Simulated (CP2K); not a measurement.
# Near-edge X-ray absorption of tetrafluoroethylene by TDDFT

Where do the core excitations of tetrafluoroethylene lie (C K and F K edges), and which settings decide that?

Program: CP2K 2026.2. Level of theory: linear-response TDDFT with core-valence separation, all-electron GAPW. Results are calculated unless marked as measured.

Report form: the programs' logs are mostly left out.

## 1. Set-up

Bond lengths: F1–C2 1.350 Å, C2–F3 1.350 Å, C2–C4 1.333 Å, C4–F5 1.350 Å, C4–F6 1.350 Å. Angles: F1–C2–F3 119.8°, F1–C2–C4 120.1°, F3–C2–C4 120.1°, C2–C4–F5 120.1°, C2–C4–F6 120.1°, F5–C4–F6 119.8°.

## 2. Relaxing the start structure

The start structure is a rough guess, built from the bonding pattern.

run.inp

```
&GLOBAL
  PROJECT mol
  RUN_TYPE GEO_OPT
  PRINT_LEVEL LOW
  PREFERRED_DIAG_LIBRARY SCALAPACK
&END GLOBAL
&MOTION
  &GEO_OPT
    OPTIMIZER BFGS
    MAX_ITER 60
    MAX_FORCE 6.0E-4
    MAX_DR 6.0E-3
    RMS_DR 3.0E-3
  &END GEO_OPT
&END MOTION
&FORCE_EVAL
  &DFT
    BASIS_SET_FILE_NAME BASIS_MOLOPT_UZH
    POTENTIAL_FILE_NAME POTENTIAL_UZH
    CHARGE 0
    &MGRID
      CUTOFF 320
      REL_CUTOFF 40
    &END MGRID
    &SCF
      EPS_SCF 1.0E-6
      MAX_SCF 60
    &END SCF
    &XC
      &XC_FUNCTIONAL PBE
      &END XC_FUNCTIONAL
    &END XC
  &END DFT
  &SUBSYS
    &CELL
      ABC 10 10 10
      PERIODIC XYZ
    &END CELL
    &TOPOLOGY
      &CENTER_COORDINATES
      &END CENTER_COORDINATES
    &END TOPOLOGY
    &COORD
      F    -1.303200   -0.000600    1.213100
      C    -0.665800   -0.021700    0.023300
      F    -1.381900   -0.086800   -1.119300
      C     0.665800    0.021700   -0.023300
      F     1.303200    0.000600   -1.213100
      F     1.381900    0.086800    1.119300
    &END COORD
    &KIND F
      BASIS_SET TZV2P-MOLOPT-PBE-GTH-q7
      POTENTIAL GTH-PBE-q7
    &END KIND
    &KIND C
      BASIS_SET TZV2P-MOLOPT-PBE-GTH-q4
      POTENTIAL GTH-PBE-q4
    &END KIND
  &END SUBSYS
&END FORCE_EVAL
```

Started as:

```console
> OMP_NUM_THREADS=2 cp2k.psmp -i run.inp -o run.out
```

Wall time 56 s (2 threads of Arm Neoverse V1, shared host); peak memory 0.6 GiB; 1.7 min of CPU time.

The optimisation converged. Bond lengths (Å): F1–C2 1.341, C2–F3 1.337, C2–C4 1.343, C4–F5 1.341, C4–F6 1.337.

## 3. C K edge, PBEh(45%), aug-cc-pVDZ

One atom of each bonding pattern is excited: C2 (bonded to C and 2 F), counted 2 times.

run.inp

```
&GLOBAL
  PROJECT mol
  RUN_TYPE ENERGY
  PRINT_LEVEL LOW
  PREFERRED_DIAG_LIBRARY SCALAPACK
&END GLOBAL
&FORCE_EVAL
  &DFT
    BASIS_SET_FILE_NAME EMSL_BASIS_SETS
    POTENTIAL_FILE_NAME POTENTIAL
    AUTO_BASIS RI_XAS MEDIUM
    CHARGE 0
    &MGRID
      CUTOFF 300
      REL_CUTOFF 50
      NGRIDS 5
    &END MGRID
    &QS
      METHOD GAPW
    &END QS
    &POISSON
      PERIODIC NONE
      PSOLVER WAVELET
    &END POISSON
    &SCF
      SCF_GUESS ATOMIC
      EPS_SCF 1.0E-07
      MAX_SCF 60
    &END SCF
    &XC
      &XC_FUNCTIONAL
        &HYB_GGA_XC_PBEH
          _BETA 0.45
        &END HYB_GGA_XC_PBEH
      &END XC_FUNCTIONAL
      &HF
        FRACTION 0.45
        &MEMORY
          MAX_MEMORY 3000
        &END MEMORY
      &END HF
    &END XC
    &XAS_TDP
      &DONOR_STATES
        DEFINE_EXCITED BY_INDEX
        ATOM_LIST 2
        STATE_TYPES 1s
        N_SEARCH 6
        LOCALIZE
      &END DONOR_STATES
      TAMM_DANCOFF T
      N_EXCITED 30
      GRID C 150 200
      &KERNEL
        RI_REGION 3
        &XC_FUNCTIONAL
          &HYB_GGA_XC_PBEH
            _BETA 0.45
          &END HYB_GGA_XC_PBEH
        &END XC_FUNCTIONAL
        &EXACT_EXCHANGE
          FRACTION 0.45
        &END EXACT_EXCHANGE
      &END KERNEL
    &END XAS_TDP
    &LOCALIZE
    &END LOCALIZE
  &END DFT
  &SUBSYS
    &CELL
      ABC 11 11 11
      PERIODIC NONE
    &END CELL
    &TOPOLOGY
      &CENTER_COORDINATES
      &END CENTER_COORDINATES
    &END TOPOLOGY
    &COORD
      F    -1.369580    0.002751    1.184969
      C    -0.669897   -0.018322    0.040595
      F    -1.479435   -0.092630   -1.020888
      C     0.669897    0.018322   -0.040595
      F     1.369580   -0.002751   -1.184969
      F     1.479435    0.092630    1.020889
    &END COORD
    &KIND F
      BASIS_SET aug-cc-pVDZ
      POTENTIAL ALL
    &END KIND
    &KIND C
      BASIS_SET aug-cc-pVDZ
      POTENTIAL ALL
    &END KIND
  &END SUBSYS
&END FORCE_EVAL
```

Wall time 30 s (2 threads); peak memory 1.3 GiB.

138 basis functions. The leading line of an atom is its first one with 35 % of the strongest within 2.5 eV of its lowest line over the strength cut. The first lines with a strength over 0.0015, states within 0.01 eV together:

| atom | energy (eV) | states | strength, one atom |
| --- | --- | --- | --- |
| C2 (bonded to C and 2 F), 2 alike | 286.23 | 1 | 0.0658 |
|  | 287.31 | 1 | 0.0535 |
|  | 288.71 | 1 | 0.0215 |
|  | 291.24 | 1 | 0.0016 |
|  | 291.55 | 1 | 0.0075 |
|  | 291.73 | 1 | 0.0049 |
|  | 292.68 | 1 | 0.0016 |

On this uncorrected scale the thresholds (GW2X ionisation energy less its shift, from the run below) lie at C2 291.7 eV; lines above them are discretised continuum.

Broadened with Gaussians of full width 0.5 eV, alike atoms added (oscillator strength per eV; rows of zeros left out):

| E (eV) | sum |
| --- | --- |
| 285.50 | 0.001 |
| 285.75 | 0.021 |
| 286.00 | 0.141 |
| 286.25 | 0.244 |
| 286.50 | 0.107 |
| 286.75 | 0.018 |
| 287.00 | 0.068 |
| 287.25 | 0.191 |
| 287.50 | 0.137 |
| 287.75 | 0.025 |
| 288.00 | 0.001 |
| 288.25 | 0.008 |
| 288.50 | 0.049 |
| 288.75 | 0.079 |
| 289.00 | 0.033 |
| 289.25 | 0.003 |
| 290.25 | 0.001 |
| 290.75 | 0.001 |
| 291.00 | 0.004 |
| 291.25 | 0.018 |
| 291.50 | 0.040 |
| 291.75 | 0.036 |
| 292.00 | 0.011 |
| 292.25 | 0.003 |
| 292.50 | 0.007 |
| 292.75 | 0.019 |
| 293.00 | 0.066 |
| 293.25 | 0.091 |
| 293.50 | 0.033 |
| 293.75 | 0.003 |
| 294.25 | 0.001 |
| 294.50 | 0.001 |
| 294.75 | 0.001 |
| 295.00 | 0.002 |
| 295.25 | 0.006 |
| 295.50 | 0.026 |
| 295.75 | 0.043 |
| 296.00 | 0.023 |
| 296.25 | 0.013 |
| 296.50 | 0.070 |
| 296.75 | 0.147 |
| 297.00 | 0.084 |
| 297.25 | 0.016 |
| 297.50 | 0.002 |
| 298.00 | 0.006 |
| 298.25 | 0.028 |
| 298.50 | 0.058 |
| 298.75 | 0.112 |
| 299.00 | 0.133 |
| 299.25 | 0.064 |
| 299.50 | 0.022 |
| 299.75 | 0.004 |

## 4. GW2X correction, C K edge

Changed: GW2X switched on. The orbitals of the earlier run with this functional and basis are copied in, so most of the SCF is skipped.

Changes to run.inp since step 3:

```diff
@@ -25,3 +25,3 @@
     &SCF
-      SCF_GUESS ATOMIC
+      SCF_GUESS RESTART
       EPS_SCF 1.0E-07
@@ -64,2 +64,4 @@
       &END KERNEL
+      &GW2X
+      &END GW2X
     &END XAS_TDP
```

It took 13 s on 2 threads; peak memory 1.2 GiB.

The closing ENERGY line (-473.453 Ha) differs from the SCF total energy (-475.116 Ha); it is printed after the GW2X step and isn't used here.

Against PBEh(45%) in aug-cc-pVDZ, the leading line moves by +6.46 eV, to 292.69 eV.

| atom | GW2X shift (eV) | core ionisation energy (eV) | leading line (eV) | term value (eV) |
| --- | --- | --- | --- | --- |
| C2 | 6.47 | 298.21 | 292.69 | 5.52 |

## 5. F K edge, PBEh(45%), aug-cc-pVDZ

One atom of each bonding pattern is excited: F1 (bonded to C), counted 4 times.

Changes to run.inp since step 4:

```diff
@@ -45,3 +45,3 @@
         DEFINE_EXCITED BY_INDEX
-        ATOM_LIST 2
+        ATOM_LIST 1
         STATE_TYPES 1s
@@ -52,3 +52,3 @@
       N_EXCITED 30
-      GRID C 150 200
+      GRID F 150 200
       &KERNEL
@@ -64,4 +64,2 @@
       &END KERNEL
-      &GW2X
-      &END GW2X
     &END XAS_TDP
```

Run time: 12 s. Hardware: 2 threads; peak memory 1.2 GiB; 20 s of CPU time.

138 basis functions. The leading line of an atom is its first one with 35 % of the strongest within 2.5 eV of its lowest line over the strength cut. The first lines with a strength over 0.0015, states within 0.01 eV together:

| atom | energy (eV) | states | strength, one atom |
| --- | --- | --- | --- |
| F1 (bonded to C), 4 alike | 683.73 | 1 | 0.0342 |
|  | 684.88 | 1 | 0.0096 |
|  | 685.87 | 1 | 0.0045 |
|  | 686.67 | 1 | 0.0100 |
|  | 687.12 | 1 | 0.0039 |
|  | 690.05 | 1 | 0.0065 |
|  | 690.35 | 1 | 0.0048 |

On this uncorrected scale the thresholds (GW2X ionisation energy less its shift, from the run below) lie at F1 687.8 eV; lines above them are discretised continuum.

Broadened with Gaussians of full width 0.5 eV, alike atoms added (oscillator strength per eV; rows of zeros left out):

| E (eV) | sum |
| --- | --- |
| 683.00 | 0.001 |
| 683.25 | 0.020 |
| 683.50 | 0.142 |
| 683.75 | 0.254 |
| 684.00 | 0.116 |
| 684.25 | 0.014 |
| 684.50 | 0.015 |
| 684.75 | 0.059 |
| 685.00 | 0.062 |
| 685.25 | 0.017 |
| 685.50 | 0.008 |
| 685.75 | 0.029 |
| 686.00 | 0.029 |
| 686.25 | 0.018 |
| 686.50 | 0.055 |
| 686.75 | 0.076 |
| 687.00 | 0.049 |
| 687.25 | 0.033 |
| 687.50 | 0.014 |
| 687.75 | 0.003 |
| 688.25 | 0.001 |
| 688.50 | 0.007 |
| 688.75 | 0.015 |
| 689.00 | 0.009 |
| 689.25 | 0.001 |
| 689.50 | 0.002 |
| 689.75 | 0.020 |
| 690.00 | 0.060 |
| 690.25 | 0.069 |
| 690.50 | 0.035 |
| 690.75 | 0.007 |
| 691.00 | 0.009 |
| 691.25 | 0.033 |
| 691.50 | 0.035 |
| 691.75 | 0.014 |
| 692.00 | 0.014 |
| 692.25 | 0.023 |
| 692.50 | 0.027 |
| 692.75 | 0.019 |
| 693.00 | 0.017 |
| 693.25 | 0.010 |
| 693.50 | 0.004 |
| 693.75 | 0.002 |
| 694.00 | 0.004 |
| 694.25 | 0.013 |
| 694.50 | 0.016 |
| 694.75 | 0.008 |
| 695.00 | 0.008 |
| 695.25 | 0.005 |
| 695.50 | 0.001 |
| 695.75 | 0.005 |
| 696.00 | 0.021 |
| 696.25 | 0.046 |
| 696.50 | 0.040 |
| 696.75 | 0.015 |
| 697.00 | 0.020 |

## 6. GW2X correction, F K edge

Changed: GW2X switched on. The orbitals of the earlier run with this functional and basis are copied in, so most of the SCF is skipped.

Changes to run.inp since step 5:

```diff
@@ -64,2 +64,4 @@
       &END KERNEL
+      &GW2X
+      &END GW2X
     &END XAS_TDP
```

Wall time 12 s (2 threads); peak memory 1.2 GiB.

The closing ENERGY line (-473.453 Ha) differs from the SCF total energy (-475.116 Ha); it is printed after the GW2X step and isn't used here.

Against PBEh(45%) in aug-cc-pVDZ, the leading line moves by +6.55 eV, to 690.28 eV.

| atom | GW2X shift (eV) | core ionisation energy (eV) | leading line (eV) | term value (eV) |
| --- | --- | --- | --- | --- |
| F1 | 6.55 | 694.30 | 690.28 | 4.02 |

## 7. Another functional, C K edge

Changed: functional from PBEh(45%) to PBEh(60%).

Changes to run.inp since step 3:

```diff
@@ -32,3 +32,3 @@
         &HYB_GGA_XC_PBEH
-          _BETA 0.45
+          _BETA 0.60
         &END HYB_GGA_XC_PBEH
@@ -36,3 +36,3 @@
       &HF
-        FRACTION 0.45
+        FRACTION 0.6
         &MEMORY
@@ -57,3 +57,3 @@
           &HYB_GGA_XC_PBEH
-            _BETA 0.45
+            _BETA 0.60
           &END HYB_GGA_XC_PBEH
@@ -61,3 +61,3 @@
         &EXACT_EXCHANGE
-          FRACTION 0.45
+          FRACTION 0.6
         &END EXACT_EXCHANGE
```

The job ended after 31 s (2 threads; peak memory 1.3 GiB; 54 s of CPU time).

Against PBEh(45%) in aug-cc-pVDZ, the leading line moves by +3.83 eV, to 290.06 eV; the strength of C2's goes from 0.0658 to 0.0724. The next line of C2 over the strength cut lies 1.26 eV higher, against 1.08.

## 8. GW2X on another functional, C K edge

Changed: functional from PBEh(45%) to PBEh(60%) and GW2X switched on. The orbitals of the earlier run with this functional and basis are copied in, so most of the SCF is skipped.

Changes to run.inp since step 3:

```diff
@@ -25,3 +25,3 @@
     &SCF
-      SCF_GUESS ATOMIC
+      SCF_GUESS RESTART
       EPS_SCF 1.0E-07
@@ -32,3 +32,3 @@
         &HYB_GGA_XC_PBEH
-          _BETA 0.45
+          _BETA 0.60
         &END HYB_GGA_XC_PBEH
@@ -36,3 +36,3 @@
       &HF
-        FRACTION 0.45
+        FRACTION 0.6
         &MEMORY
@@ -57,3 +57,3 @@
           &HYB_GGA_XC_PBEH
-            _BETA 0.45
+            _BETA 0.60
           &END HYB_GGA_XC_PBEH
@@ -61,5 +61,7 @@
         &EXACT_EXCHANGE
-          FRACTION 0.45
+          FRACTION 0.6
         &END EXACT_EXCHANGE
       &END KERNEL
+      &GW2X
+      &END GW2X
     &END XAS_TDP
```

Elapsed: 14 s, on 2 threads; peak memory 1.2 GiB; 22 s of CPU time.

The closing ENERGY line (-473.462 Ha) differs from the SCF total energy (-475.119 Ha); it is printed after the GW2X step and isn't used here.

Against PBEh(45%) in aug-cc-pVDZ, the leading line moves by +4.94 eV, to 291.17 eV. The next line of C2 over the strength cut lies 1.26 eV higher, against 1.08.

| atom | GW2X shift (eV) | core ionisation energy (eV) | leading line (eV) | term value (eV) |
| --- | --- | --- | --- | --- |
| C2 | 1.11 | 298.58 | 291.17 | 7.41 |

## 9. Another basis, F K edge

Changed: basis from aug-cc-pVDZ to pc-2.

Changes to run.inp since step 5:

```diff
@@ -25,3 +25,3 @@
     &SCF
-      SCF_GUESS RESTART
+      SCF_GUESS ATOMIC
       EPS_SCF 1.0E-07
@@ -86,3 +86,3 @@
     &KIND F
-      BASIS_SET aug-cc-pVDZ
+      BASIS_SET pc-2
       POTENTIAL ALL
@@ -90,3 +90,3 @@
     &KIND C
-      BASIS_SET aug-cc-pVDZ
+      BASIS_SET pc-2
       POTENTIAL ALL
```

Run time: 38 s. Hardware: 2 threads; peak memory 1.6 GiB.

Against PBEh(45%) in aug-cc-pVDZ, the leading line moves by -0.62 eV, to 683.11 eV; the strength of F1's goes from 0.0342 to 0.0372. The next line of F1 over the strength cut lies 1.06 eV higher, against 1.15.

| atom | energy (eV) | states | strength, one atom |
| --- | --- | --- | --- |
| F1 (bonded to C), 4 alike | 683.11 | 1 | 0.0372 |
|  | 684.17 | 1 | 0.0097 |
|  | 685.82 | 1 | 0.0078 |
|  | 687.58 | 1 | 0.0030 |

## 10. Another basis, C K edge

Changed: basis from aug-cc-pVDZ to 6-31G*.

Changes to run.inp since step 3:

```diff
@@ -86,3 +86,3 @@
     &KIND F
-      BASIS_SET aug-cc-pVDZ
+      BASIS_SET 6-31G*
       POTENTIAL ALL
@@ -90,3 +90,3 @@
     &KIND C
-      BASIS_SET aug-cc-pVDZ
+      BASIS_SET 6-31G*
       POTENTIAL ALL
```

It took 17 s on 2 threads; peak memory 1 GiB; 27 s of CPU time.

Against PBEh(45%) in aug-cc-pVDZ, the leading line moves by -0.01 eV, to 286.22 eV. The next line of C2 over the strength cut lies 1.19 eV higher, against 1.08.

| atom | energy (eV) | states | strength, one atom |
| --- | --- | --- | --- |
| C2 (bonded to C and 2 F), 2 alike | 286.22 | 1 | 0.0653 |
|  | 287.41 | 1 | 0.0552 |
|  | 289.54 | 1 | 0.0281 |
|  | 292.12 | 1 | 0.0239 |

## 11. The C K edge level by level

| level | exact exchange (%) | C2 (eV) |
| --- | --- | --- |
| PBEh(45%) | 45 | 286.23 |
| PBEh(60%) | 60 | 290.06 |
| PBEh(45%) + GW2X | 45 | 292.69 |
| PBEh(60%) + GW2X | 60 | 291.17 |

Leading lines.

## 12. The F K edge level by level

| level | exact exchange (%) | F1 (eV) |
| --- | --- | --- |
| PBEh(45%) | 45 | 683.73 |
| PBEh(45%) + GW2X | 45 | 690.28 |

Leading lines.

## 13. Results

| Item | Value |
| --- | --- |
| C 1s ionisation energy, PBEh(45%) + GW2X | C2 298.21 eV |
| F 1s ionisation energy, PBEh(45%) + GW2X | F1 694.30 eV |
| C K edge, leading lines, PBEh(45%) + GW2X | C2 292.69 eV |
| F K edge, leading lines, PBEh(45%) + GW2X | F1 690.28 eV |

What this shows: With GW2X the ionisation energy of C2 follows the functional less (298.21 and 298.58 eV) than the term value does (5.52 and 7.41 eV). At the C K edge the leading line of C2 moves from 286.2 eV (PBEh(45%)) to 290.1 eV (PBEh(60%)); with GW2X it lies at 292.7 eV (PBEh(45%)) and 291.2 eV (PBEh(60%)). Lines are vertical, at one geometry, with no vibrational structure. GW2X ionisation energies and lines can be off by 1 to 2 eV either way, and a good line position may hide errors that cancel. These values hold no scalar relativity, about 0.1 eV for C 1s. Rydberg lines, and the discretised continuum above threshold, depend on the basis and the box.

[Logs are printed without paths, hosts, clocks, repeated set-up lines and the standing remarks that a program may print on its own settings, such as how far it seeks lower states.]

[Hosts, paths, dates, database ids (printed as entryN), source tags and the programs' standing remarks are cut or masked in the printed files.]
